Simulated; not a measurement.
# YI3 (model cell, started as ReO3 type): a soft mode frozen in, part 2 of 2

Wanted: the energy along a soft mode of YI3 (model cell, started as ReO3 type) and the structure at the end.

DFT LDA, scalar-relativistic, plane waves, PAW; PAW set soft_1.

So far, highest frequency on the path or at a solved wavevector (cm⁻¹): step 2 (response at finite wavevector) 211. Also lowest frequency on the path (cm⁻¹): step 2 -23.5.

The structure was built from a prototype and need not be the compound's stable phase.

## (6) Relaxing from the distorted cell

Starting from the lowest point found, all atoms and the cell are let go, so that strain and other modes of the same symmetry can join in.

The input, input.yaml:

```yaml
crystal:
  lattice:
    - [5.8781450796, 5.8781450796, 0.0]
    - [5.8781450796, 0.0, 5.8781450796]
    - [5.8781450796, 0.0, -5.8781450796]
  atoms:
    - { symbol: "Y", position: [0.0, 0.0, 0.0] }
    - { symbol: "Y", position: [0.0, 0.5, 0.5] }
    - { symbol: I, position: [0.0721765222, 0.25, 0.1778234778] }
    - { symbol: I, position: [-0.0721765222, 0.75, 0.8221765222] }
    - { symbol: I, position: [0.5, 0.3221765222, 0.25] }
    - { symbol: I, position: [0.5, 0.6778234778, 0.75] }
    - { symbol: I, position: [0.0721765222, 0.1778234778, 0.6778234778] }
    - { symbol: I, position: [-0.0721765222, 0.8221765222, 0.3221765222] }
kpoints:
  mp_grid: { grid: [6, 6, 6] }
hamiltonian:
  xc: lda
  pseudopotentials: { kind: paw, paw: { folder: soft_1 }, xc_functional: pbe }
scf:
  occupations: { method: fixed }
output:
  forces: true
  stress: true
  eigenvalues: true
relax:
  adjacent_minimum: "off"
  f_tol: 0.002
  max_steps: 120
  cell: { stress_tol: 0.03 }
```

Command:

```bash
$ dft run input.yaml --threads 4 --pin off --max-ram 10240MiB --backend cpu --events-out ev --progress --plain --runs-dir out
```

Numbers of over 12 decimals in the logs are rounded to 6 here.

The log of the run:

```text
[...]
Crystal: 8 atoms, lattice volume = 406.210 Å³
Basis set: ecut = 420 eV, 7823 PW (Γ)
Bands: 75, of which v1, the nominal top of the filled ones, is band 62 counted from 1 (61 counted from 0)
Symmetry: 12 space group operations
[...]
k-points: 32 of 216
[...]
SCF iter   1: F=—  HF=-51640.156953 eV  |F-HF|=—  |Δ(HF+E_count)|=         —  Δρ=3.58e-2  dr2=1.69e1  ethr=3.10e-3  ⟨swp⟩=5.0  Hψ=7562  notcnv=0  defer=283
[...]
SCF iter   9: F=-51636.742454 eV  HF=-51636.742454 eV  |F-HF|=1.47e-7  |Δ(HF+E_count)|=   1.31e-6  Δρ=3.03e-6  dr2=9.91e-8  ethr=8.06e-11  ⟨swp⟩=17.4  Hψ=13492  notcnv=0
SCF 1 converged in 9 iterations: F = -51636.742454 eV  dr2 = 9.91e-8
[...]
relax step   1: F+E_penalty+E_count = -51636.74245392 eV  Δ(F+E_penalty+E_count) = +0.000e0 eV  max|allowed force component| = 8.374e-3 eV/Å  Δτ_max = 0.0000 Å  P = -1.468 GPa  Ω = 406.210 Å³  (9 SCF iters, dr2 threshold 1.00e-7 eV, accepted)
Crystal: 8 atoms, lattice volume = 375.668 Å³
Basis set: ecut = 420 eV, 7391 PW (Γ)
[...]
iter 1 solved again at ethr=1.81e-4 eV; its pass at ethr=3.10e-3 eV (dr2=2.25e-1 eV) is discarded
[...]
SCF iter   7: F=-51636.954569 eV  HF=-51636.954568 eV  |F-HF|=1.87e-7  |Δ(HF+E_count)|=   2.27e-6  Δρ=3.39e-6  dr2=8.56e-8  ethr=6.45e-10  ⟨swp⟩=16.4  Hψ=13307  notcnv=0
SCF 2 converged in 7 iterations: F = -51636.954569 eV  dr2 = 8.56e-8
[...]
relax step   2: F+E_penalty+E_count = -51636.95456858 eV  Δ(F+E_penalty+E_count) = -2.121e-1 eV  max|allowed force component| = 9.784e-2 eV/Å  Δτ_max = 0.1172 Å  P = -0.116 GPa  Ω = 375.668 Å³  energy of the carried Pulay correction = +3.180e-3 eV  (7 SCF iters, dr2 threshold 8.00e-7 eV, accepted)
Crystal: 8 atoms, lattice volume = 359.441 Å³
Basis set: ecut = 420 eV, 6995 PW (Γ)
[...]
SCF iter   7: F=-51637.136261 eV  HF=-51637.136261 eV  |F-HF|=3.73e-8  |Δ(HF+E_count)|=   6.22e-7  Δρ=2.41e-6  dr2=4.40e-8  ethr=4.83e-10  ⟨swp⟩=16.2  Hψ=13311  notcnv=0
SCF 3 converged in 7 iterations: F = -51637.136261 eV  dr2 = 4.40e-8
relax step   3: F+E_penalty+E_count = -51637.13626058 eV  Δ(F+E_penalty+E_count) = -1.817e-1 eV  max|allowed force component| = 1.002e-1 eV/Å  Δτ_max = 0.1953 Å  P = -0.215 GPa  Ω = 359.441 Å³  energy of the carried Pulay correction = +5.050e-3 eV  (7 SCF iters, dr2 threshold 5.98e-7 eV, accepted)
[...]
relax step   4: F+E_penalty+E_count = -51637.32332354 eV  Δ(F+E_penalty+E_count) = -1.871e-1 eV  max|allowed force component| = 8.281e-2 eV/Å  Δτ_max = 0.1952 Å  P = -0.355 GPa  Ω = 341.817 Å³  energy of the carried Pulay correction = +7.248e-3 eV  (7 SCF iters, dr2 threshold 6.28e-7 eV, accepted)
[...]
relax step   5: F+E_penalty+E_count = -51637.50031050 eV  Δ(F+E_penalty+E_count) = -1.770e-1 eV  max|allowed force component| = 5.502e-2 eV/Å  Δτ_max = 0.1951 Å  P = -0.325 GPa  Ω = 322.090 Å³  energy of the carried Pulay correction = +9.944e-3 eV  (7 SCF iters, dr2 threshold 6.67e-7 eV, accepted)
[...]
relax step   6: F+E_penalty+E_count = -51637.59571691 eV  Δ(F+E_penalty+E_count) = -9.541e-2 eV  max|allowed force component| = 2.407e-2 eV/Å  Δτ_max = 0.1965 Å  P = +0.115 GPa  Ω = 300.970 Å³  energy of the carried Pulay correction = +1.315e-2 eV  (6 SCF iters, dr2 threshold 7.30e-7 eV, accepted)
[...]
relax step   7: F+E_penalty+E_count = -51637.59984959 eV  Δ(F+E_penalty+E_count) = -4.133e-3 eV  max|allowed force component| = 9.359e-3 eV/Å  Δτ_max = 0.0375 Å  P = -0.030 GPa  Ω = 305.253 Å³  energy of the carried Pulay correction = +1.247e-2 eV  (6 SCF iters, dr2 threshold 2.29e-7 eV, accepted)
[...]
relax step   8: F+E_penalty+E_count = -51637.60068805 eV  Δ(F+E_penalty+E_count) = -8.385e-4 eV  max|allowed force component| = 9.835e-4 eV/Å  Δτ_max = 0.0094 Å  P = -0.004 GPa  Ω = 304.252 Å³  energy of the carried Pulay correction = +1.263e-2 eV  (6 SCF iters, dr2 threshold 2.06e-8 eV, accepted)
[...]
SCF iter   6: F=-51637.592607 eV  HF=-51637.592607 eV  |F-HF|=2.18e-11  |Δ(HF+E_count)|=  1.46e-11  Δρ=2.54e-8  dr2=2.35e-12  ethr=1.00e-12  ⟨swp⟩=18.1  Hψ=15598  notcnv=0
SCF 9 converged in 6 iterations: F = -51637.592607 eV  dr2 = 2.35e-12
relax step   9: F+E_penalty+E_count = -51637.59260726 eV  Δ(F+E_penalty+E_count) = +8.081e-3 eV  max|allowed force component| = 1.017e-3 eV/Å  Δτ_max = 0.0000 Å  P = -0.021 GPa  Ω = 304.252 Å³  stress off target by 2.20e-2 GPa  SCF on the basis re-selected at this cell (its energy is not comparable with the rows above)  (6 SCF iters)
basis re-selected at this cell: Δ(F+E_penalty+E_count) = +8.081e-3 eV, ΔP = -0.017 GPa vs the last step (what re-selecting the basis moved, of the pressure what is left beyond the Pulay correction that the steps carried, after the strain that the cell walked since its last selection, with what the two solves' SCF thresholds leave and, on support functions, any second-order correction that the steps lacked; it is no measure of the basis error at this ecutwfc). The dense FFT grid was sized anew with the basis: this SCF ran on 54×50×54 points, the steps before it on 60×60×60, so part of this shift can come from that change (see relax.cell in the input reference). [rest of the remark cut]
SCF converged after 6 iterations
Free energy (F): -51637.592607 eV
[...]
Internal energy: -51637.592607 eV  (E = F + TS)
E sigma→0 (E₀):  -51637.592607 eV
Fermi energy:    5.802822 eV
[...]
--- Forces (eV/Å), atoms counted from 1 ---
  atom   1  Y      0.00000000     0.00000000    -0.00000000
  atom   2  Y      0.00000000    -0.00000000     0.00000000
  atom   3  I     -0.00000000     0.00101659     0.00101659
  atom   4  I      0.00000000    -0.00101659    -0.00101659
  atom   5  I      0.00101659    -0.00000000     0.00101659
  atom   6  I     -0.00101659     0.00000000    -0.00101659
  atom   7  I     -0.00101659     0.00101659     0.00000000
  atom   8  I      0.00101659    -0.00101659    -0.00000000
  max |Σ_I F_I| component: 1.02e-17 eV/Å
--- Stress (GPa, compression-positive) ---
       -0.020932       0.001061      -0.001061
        0.001061      -0.020932      -0.001061
       -0.001061      -0.001061      -0.020932
  P = ⅓ Tr σ = -0.0209 GPa (-0.209 kbar)
--- Band table (eV; the first three rows and the last of 32) ---
  k-point 0: bands = [... 58 lower, 5.2449, 5.6627, 5.6627, 5.8028, 8.2365, 8.2365, 8.2442, 8.8046, ... 9 higher]
  k-point 1: bands = [... 58 lower, 5.2540, 5.3980, 5.5667, 5.6932, 8.3052, 8.3486, 8.3701, 8.8310, ... 9 higher]
  k-point 2: bands = [... 58 lower, 5.2316, 5.2476, 5.4274, 5.4836, 8.4850, 8.5174, 8.6155, 8.8893, ... 9 higher]
  k-point 31: bands = [... 58 lower, 5.3150, 5.3150, 5.3150, 5.3150, 8.7989, 8.7989, 9.0093, 9.0093, ... 9 higher]
--- Relaxed structure (8 steps of the walk, 8 accepted, 1 SCFs on fresh bases) ---
  F+E_penalty+E_count = -51637.59260726 eV   max|allowed force component| = 1.017e-3 eV/Å   (the final SCF, on the basis selected at the relaxed cell)
  cell:  # Å, volume = 304.2519 Å³
    - [5.562164, 5.562164, -0.430854]
    - [5.131310, -5.551115123125783e-17, 5.131310]
    - [5.562164, 0.430854, -5.562164]
  atoms:
    - { symbol: Y, position: [-1.1804563871668532e-18, 2.9511409679171243e-19, -1.475570483958566e-18] }
    - { symbol: Y, position: [6.505213034913027e-19, 0.500000, 0.500000] }
    - { symbol: I, position: [0.176976, 0.250000, 0.073024] }
    - { symbol: I, position: [-0.176976, 0.75, 0.926976] }
    - { symbol: I, position: [0.5, 0.426976, 0.250000] }
    - { symbol: I, position: [0.500000, 0.573024, 0.750000] }
    - { symbol: I, position: [0.176976, 0.073024, 0.573024] }
    - { symbol: I, position: [-0.176976, 0.926976, 0.426976] }
```

Wall time 2.2 min (4 threads of Arm Neoverse V2, shared host); peak memory 1.3 GiB.

The steps of the relaxation:

```tsv
step	energy less that of the first step (eV)	largest force component (eV/Å)	pressure (GPa)	volume (Å³)
1	0.0000	0.0084	-1.47	406.21
2	-0.2121	0.0978	-0.12	375.67
3	-0.3938	0.1002	-0.22	359.44
4	-0.5809	0.0828	-0.35	341.82
5	-0.7579	0.0550	-0.32	322.09
6	-0.8533	0.0241	0.12	300.97
7	-0.8574	0.0094	-0.03	305.25
8	-0.8582	0.0010	0.00	304.25
9*	-0.8502	0.0010	-0.02	304.25
```

Relaxation steps marked * repeat the geometry before them on a plane-wave basis chosen anew for their cell, so energy and pressure can jump there.

Forces are held to the 12 operations that the run works with; a distortion that breaks them can't arise in this run.

```tsv
cell as run	before	after	change
a (Å)	8.313	7.878	-5.2 %
b (Å)	8.313	7.257	-12.7 %
c (Å)	8.313	7.878	-5.2 %
β (°)	60.00	54.85	-8.6 %
γ (°)	60.00	62.58	+4.3 %
volume (Å³/atom)	50.78	38.03	-25.1 %
```

The atoms that moved most (Å, as changes of fractional coordinates times the final cell):

```tsv
atom	dx	dy	dz	length
I5	0.538	0.000	0.538	0.761
I6	-0.538	0.000	-0.538	0.761
I3	0.000	0.538	0.538	0.761
I4	0.000	-0.538	-0.538	0.761
I7	-0.538	0.538	0.000	0.761
I8	0.538	-0.538	0.000	0.761
```

This step gave:

```yaml
pressure: -0.02093 GPa
gap_on_the_k_mesh: 2.181 eV
volume_per_atom: 38.03 Å³
```

The distorted start has space group R-3c; the relaxation ends in R-3c.

## (7) The new phase in its own primitive cell

The relaxed structure is symmetrised, reduced to its primitive cell and relaxed tightly, as its phonons need.

input.yaml, the sections that differ from step 6:

```yaml
crystal:
  lattice:
    - [3.6283842008, 2.0948485951, 6.6713873566]
    - [-3.6283842008, 2.0948485951, 6.6713873566]
    - [0.0, -4.1896971901, 6.6713873566]
  atoms:
    - { symbol: "Y", position: [0.0, 0.0, 0.0] }
    - { symbol: "Y", position: [0.5, 0.5, 0.5] }
    - { symbol: I, position: [0.25, 0.9269759584, 0.5730240416] }
    - { symbol: I, position: [0.75, 0.0730240416, 0.4269759584] }
    - { symbol: I, position: [0.4269759584, 0.75, 0.0730240416] }
    - { symbol: I, position: [0.5730240416, 0.25, 0.9269759584] }
    - { symbol: I, position: [0.0730240416, 0.4269759584, 0.75] }
    - { symbol: I, position: [0.9269759584, 0.5730240416, 0.25] }
relax:
  adjacent_minimum: "off"
  f_tol: 0.001
  max_steps: 60
  cell: { stress_tol: 0.01 }
# kpoints, hamiltonian, scf, output: as in step 6
```

The log of the run:

```text
[...]
Crystal: 8 atoms, lattice volume = 304.252 Å³
Basis set: ecut = 420 eV, 5903 PW (Γ)
Bands: 75, of which v1, the nominal top of the filled ones, is band 62 counted from 1 (61 counted from 0)
Symmetry: 12 space group operations
[...]
k-points: 32 of 216
[...]
- [0, -4.187675, 6.669717]
  atoms:
    - { symbol: Y, position: [0, 0, 0] }
    - { symbol: Y, position: [0.500000, 0.500000, 0.500000] }
    - { symbol: I, position: [0.250000, 0.927279, 0.572721] }
    - { symbol: I, position: [0.75, 0.072721, 0.427279] }
    - { symbol: I, position: [0.427279, 0.750000, 0.072721] }
    - { symbol: I, position: [0.572721, 0.250000, 0.927279] }
    - { symbol: I, position: [0.072721, 0.427279, 0.750000] }
    - { symbol: I, position: [0.927279, 0.572721, 0.250000] }
[key lines of the parts left out:]
SCF converged after 7 iterations
Free energy (F): -51637.592635 eV
Fermi energy:    5.820184 eV
P = ⅓ Tr σ = -0.0005 GPa (-0.005 kbar)
```

Elapsed: 49 s, on 4 threads; peak memory 1.1 GiB.

Little changed from the start: no atom moved by 0.005 Å and no cell edge by 0.1 %.

Numbers from this step:

```yaml
pressure: -4.88e-4 GPa
gap_on_the_k_mesh: 2.177 eV
volume_per_atom: 37.99 Å³
direct_gap_on_mesh: 2.433 eV
```

The largest force component left is 0.099 meV/Å and the pressure is 0.000 GPa, within the tolerances set. The cell now holds 37.99 Å³/atom.

## (8) Outcome

```yaml
unstable_mode_of_the_parent: q = (-0.5, -0.5, -0.5), 23i cm⁻¹
depth_at_the_lowest_point_sampled: 17.7 meV/atom
largest_atomic_shift_at_that_point: 0.6 Å
space_group_reached_within_0p01_a: R-3c
energy_gained_over_the_parent_first_relaxation_on_the_mesh_of_the_frozen_mode: 124 meV/atom
volume_per_atom_phase_reached: 38.0 Å³
gap_on_the_k_mesh_phase_reached: 2.18 eV
```

Along this mode the structure falls into R-3c, 124 meV/atom below the parent. At the parent's cell the well is 17.75 meV/atom deep on the steps tried, with its lowest point at a shift of 0.6 Å. That is the last step tried, so the steps alone don't bracket the bottom of the well. Relaxing atoms and cell changes the gain by +106.27 meV/atom against the lowest step (energies at zero smearing). Most of the total comes from this relaxation. The modes of the phase reached were not computed on this path. Of the 4 patterns followed to their end from this parent, this one reaches the lowest energy. Each path keeps the symmetry of its pattern, so a lower phase may lie along a pattern not tried. Spin-orbit coupling is left out, which can matter for the heavy elements here. The PAW files were made for PBE and serve the other functionals too. The starting cell was built on a prototype and not taken from a measurement, so the phase need not exist.

[Logs are printed without paths, hosts, clocks, repeated set-up lines and the standing remarks that a program may print on its own settings, such as how far it seeks lower states.]

[Hosts, paths, dates, database ids (printed as entryN), source tags and the programs' standing remarks are cut or masked in the printed files.]
